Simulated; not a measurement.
# WSi2N4/WSi2N4 (MoSi2N4 type bilayer): the gap up the ladder of methods, part 2 of 2

Aim: the gap of WSi2N4/WSi2N4 (MoSi2N4 type bilayer) at several levels of theory on one structure, with the time that each takes.

Density functionals, hybrids and G0W0, plane waves, PAW. Known limits of the many-body steps: finite bands, screening cutoff and k mesh; no spin-orbit coupling in G0W0.

So far. Step 3 (PBEsol+SOC on the 9×9×1 mesh): Over mesh and listed points the gap is 1.820 eV, from k = Γ to k = (0.333, 0.333, 0.000). The least direct gap found is 1.999 eV, at k = (0.333, 0.333, 0.000). PBEsol+SOC against PBEsol: 1.820 − 1.834 = −0.014 eV, with the same mesh, set of files (read in its fully relativistic form for the spin-orbit run) and cutoff, and both edges at the same k points.

### Step 5. G0W0@PBEsol, 9×9×1 mesh, 601 empty bands, screening to 75 eV, PAW set soft_1 files

G0W0 replaces the xc potential by a self-energy built once from the orbitals of the start. Levels are corrected in the window of bands that the input names, at points of the mesh.

This step: G0W0 on PBEsol, plane waves, PAW; PAW set soft_1.

input.yaml

```yaml
crystal:
  lattice:
    - [2.8834230409, 0.0, 0.0]
    - [-1.4417115205, 2.4971176033, 0.0]
    - [0.0, 0.0, 56.6]
  atoms:
    - { symbol: W, position: [0.0, 0.0, 0.4140451112] }
    - { symbol: "N", position: [0.3333333333, 0.6666666667, 0.435976302] }
    - { symbol: "N", position: [0.3333333333, 0.6666666667, 0.3920936218] }
    - { symbol: Si, position: [0.3333333333, 0.6666666667, 0.4666023862] }
    - { symbol: Si, position: [0.3333333333, 0.6666666667, 0.3614386527] }
    - { symbol: "N", position: [0.6666666667, 0.3333333333, 0.4754239278] }
    - { symbol: "N", position: [0.6666666667, 0.3333333333, 0.3524704008] }
    - { symbol: W, position: [0.6666666667, 0.3333333333, 0.5859537125] }
    - { symbol: "N", position: [0.0, 0.0, 0.6079062639] }
    - { symbol: "N", position: [0.0, 0.0, 0.5640249847] }
    - { symbol: Si, position: [0.0, 0.0, 0.6385613066] }
    - { symbol: Si, position: [0.0, 0.0, 0.5334027474] }
    - { symbol: "N", position: [0.3333333333, 0.6666666667, 0.6475295992] }
    - { symbol: "N", position: [0.3333333333, 0.6666666667, 0.5245443974] }
  periodic: [true, true, false]
kpoints:
  mp_grid: { grid: [9, 9, 1] }
hamiltonian:
  xc: pbesol
  pseudopotentials: { kind: paw, paw: { folder: soft_1 }, xc_functional: pbe }
scf:
  occupations: { method: fixed }
  convergence: { dr2_threshold: 1.0e-10 }
gw:
  n_empty_bands: 601
  ecut_chi: 75.0
  qp_bands: [v4, c4]
  qp_kpoints: band_edges
  screening: { model: contour_deformation }
```

Launch:

```bash
$ dft run input.yaml --threads 3 --pin off --max-ram 92160MiB --backend cuda --events-out ev --progress --plain --runs-dir out --devices 1 --max-vram 13GiB
```

Numbers of over 12 decimals in the logs are rounded to 6 here.

The program printed:

```text
GPUs: using 1 of 1 available (devices: 1).
[...]
GPU FFT provider: cuFFT
GPU libraries: cuBLAS 13.8.2, cuFFT 12.4.0, cuSOLVER 12.3.4
Crystal: 14 atoms, lattice volume = 407.534 Å³
Basis set: ecut = 420 eV, 7965 PW (Γ)
Bands: 56, of which v1, the nominal top of the filled ones, is band 42 counted from 1 (41 counted from 0)
Symmetry: 6 space group operations
[...]
k-points: 12 of 81 (time reversal used)
[...]
0    46     -2.1095   -15.1911    -3.7985   -19.9876  0.7750    -1.0959    -1.1117  root
[...]
11    43     -3.2027   -16.7197    -3.3244   -20.9064  0.7833    -2.3314    -2.3404  root
    11    44     -2.9840   -16.7128    -3.3228   -20.8991  0.7834    -2.1114    -2.1205  root
    11    45     -0.5417   -13.9858    -4.9318   -19.8736  0.7666     0.4365     0.4144  root
    11    46     -0.3105    -8.2723    -4.8237   -14.1387  0.7847     0.7522     0.7321  root
[key lines of the parts left out:]
SCF converged after 16 iterations
Free energy (F): -26044.121386 eV
Fermi energy:    -5.036912 eV
```

It took 3.8 min on 1 × NVIDIA H100 80GB HBM3 (shared by 6 runs) with 3 threads of AMD EPYC 7R13 (Zen 3), shared host; peak memory 3.2 GiB.

This step gave:

| Property | Result |
| --- | --- |
| bands summed | 643 |
| plane waves in the screening matrix | 559 |
| G0W0 gap over the corrected points | 2.653 eV |
| k of the valence top | 0, 0, 0 |
| k of the conduction bottom | 0.3333, 0.3333, 0 |
| starting gap on the mesh | 1.834 eV |
| Z at the valence top | 0.7816 |
| Z at the conduction bottom | 0.7833 |
| least direct G0W0 gap over the corrected points | 3.017 eV |

Over 8 of 12 irreducible mesh points the G0W0 gap is 2.653 eV, from k = Γ to k = (0.333, 0.333, 0.000). The PBEsol gap of this run on the mesh is 1.834 eV. The two states that bound the G0W0 gap lie that far apart at the start, so the correction of the gap is 2.653 − 1.834 = +0.819 eV.

### Step 6. All levels together

Each gap is the least one over the points named; times are wall times on shared hosts, not benchmarks. A G0W0 time includes the run's own self-consistent start. Runs with listed points see these and the mesh alone, so an edge that moves elsewhere is missed. Rows marked * are further runs, not shown as steps, whose inputs differ from the G0W0 step on the same start in the columns given; solver thresholds can differ too.

```
       level   mesh       files, cutoff  bands summed, screening                           points  gap (eV)  valence top      conduction bottom  least direct gap (eV)     time
      PBEsol  9×9×1  soft_1 PAW, 420 eV                        -                    mesh and path     1.834            Γ  (0.333, 0.333, 0.000)                  2.219     13 s
  PBEsol+SOC  9×9×1  soft_1 PAW, 420 eV                        -           mesh and listed points     1.820            Γ  (0.333, 0.333, 0.000)                  1.999     11 s
       HSE06  9×9×1  soft_1 PAW, 420 eV                        -           mesh and listed points     2.443            Γ  (0.333, 0.333, 0.000)                  2.822  1.8 min
G0W0@PBEsol*  9×9×1  soft_1 PAW, 420 eV               284, 41 eV  8 of 12 irreducible mesh points     2.693            Γ  (0.333, 0.333, 0.000)                  3.031     99 s
 G0W0@PBEsol  9×9×1  soft_1 PAW, 420 eV               643, 75 eV  8 of 12 irreducible mesh points     2.653            Γ  (0.333, 0.333, 0.000)                  3.017  3.8 min
```

### Step 7. Results

```yaml
pbesol_over_mesh_and_path: 1.834 eV
pbesol_soc_over_mesh_and_listed_points: 1.820 eV
hse06_over_mesh_and_listed_points: 2.443 eV
g0w0_pbesol_643_bands_9x9x1_over_8_of_12_irreducible_mesh_points: 2.653 eV
known_limits: finite bands, screening cutoff and k mesh; no spin-orbit coupling in G0W0
```

The rows run from 1.820 eV (PBEsol+SOC) to 2.693 eV (G0W0@PBEsol (284 bands, 9×9×1)). They differ in bands and screening cutoff of G0W0 and the points over which the gap was sought as well as in level, so only pairs that share these are like for like. PBEsol+SOC against PBEsol: 1.820 − 1.834 = −0.014 eV, with the same mesh, set of files (read in its fully relativistic form for the spin-orbit run) and cutoff, and both edges at the same k points. The spin-orbit run sees mesh and listed points alone, so its gap is an upper bound: the coupling can move an edge off these points, the more so as this crystal has no centre of inversion, and the change over the zone, its sign included where it is small, is not known. HSE06 against PBEsol: 2.443 − 1.834 = +0.609 eV, with the same mesh, files and cutoff, and both edges at the same k points. G0W0@PBEsol (643 bands, 9×9×1) moves the gap of its own start on the mesh by 2.653 − 1.834 = +0.819 eV, between the same two levels. Both edges that PBEsol shows over mesh and path lie at k points where levels were corrected. Levels at other points were not corrected, so a lower G0W0 gap elsewhere in the zone is not ruled out. What spin-orbit coupling does to the G0W0 levels was not computed, so no sum with the G0W0 gap is formed. For G0W0@PBEsol: from 284 bands and 41 eV to 643 bands and 75 eV the gap moves by 2.653 − 2.693 = −0.040 eV; bands and screening cutoff rise together, so their parts are not told apart. Two runs can't test a law of convergence, so the limit is not known. The G0W0 runs are scalar-relativistic. No pair of G0W0 runs that differ in the mesh alone is shown (9×9×1 is a supercell whose nearest images lie 26 Å apart), so the error from the mesh is not known here. G0W0 is shown with one set of atomic data (soft_1 PAW), so the error from the files is not known here.

[Paths, hosts, dates, memory and timing lines, banners, echoed tables and standing remarks are left out of the program output.]

[Logs are printed without paths, hosts, clocks, repeated set-up lines and the standing remarks that a program may print on its own settings, such as how far it seeks lower states.]

[Runs of the session that timed out or met a known fault of the program may be left out.]

[Cells called generated may have been cut or substituted from an entry of the Crystallography Open Database or the Materials Project.]

[Hosts, paths, dates, database ids (printed as entryN), source tags and the programs' standing remarks are cut or masked in the printed files.]
